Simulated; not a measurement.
Records of electronic-structure calculations.

### The 2H-WSeTe bilayer (2H stacking) under a gate

The cell holds 6 atoms: 2 Te, 2 W and 2 Se. Its edges and angles: a = 3.392 Å, b = 3.392 Å, c = 51.052 Å, α = 90.0°, β = 90.0°, γ = 120.0°. Regions: layer 1: 2H-WSeTe, 3 atoms (1 Te, 1 W and 1 Se); layer 2: 2H-WSeTe, 3 atoms (1 Te, 1 W and 1 Se). Vacuum lies along c.

| Item | Value |
| --- | --- |
| method | plane-wave DFT, PBE-D3(BJ), built-in PAW (and 1 further level or step) |
| program | unnamed code |
| settings of one run | cutoff 420 eV, 48×48×1 k-mesh, Fermi-Dirac occupations, smearing width 0.02585 eV, 2 layers, stack 2H-WSeTe bilayer (2H stacking), gates one, above, added electrons 0, PAW set soft 2, distance from the layer to a gate 5 Å |
| cost | 12 runs, 84 min in all on 4 threads of Arm Neoverse V1, shared host (the runs of this entry) |
| notes | The program’s warnings: xc potential rough in thin density. Spin-orbit coupling is left out, which matters for the bands of elements this heavy. |
| gap with uncharged gates | 0.838 eV |
| gate voltage at 10×10¹³ holes per cm² | -7.66 V |
| gate voltage at 10×10¹³ electrons per cm² | +7.77 V |
| total capacitance near 8×10¹³ holes per cm² | 2.21 µF/cm² |

Putting 10×10¹³ holes per cm² on the layer takes -7.66 V on the gate; how far the Fermi level moves against the bands is taken for single layers without spin and with an even electron count alone. Between the first holes and the first electrons the voltage runs over 2.31 V: the drop across the plates for that charge, plus the way of the Fermi level through the region of the 0.84 eV gap. The zero of the voltage lies where the smearing puts the uncharged Fermi level.

[Hosts, paths, dates, database ids (printed as entryN), source tags and the programs' standing remarks are cut or masked in the printed files.]

[Maps of the electrostatic potential energy from the program leave out the sawtooth potential of an applied field or a dipole correction, so their vacuum need not be flat; planar profiles and work functions include it.]
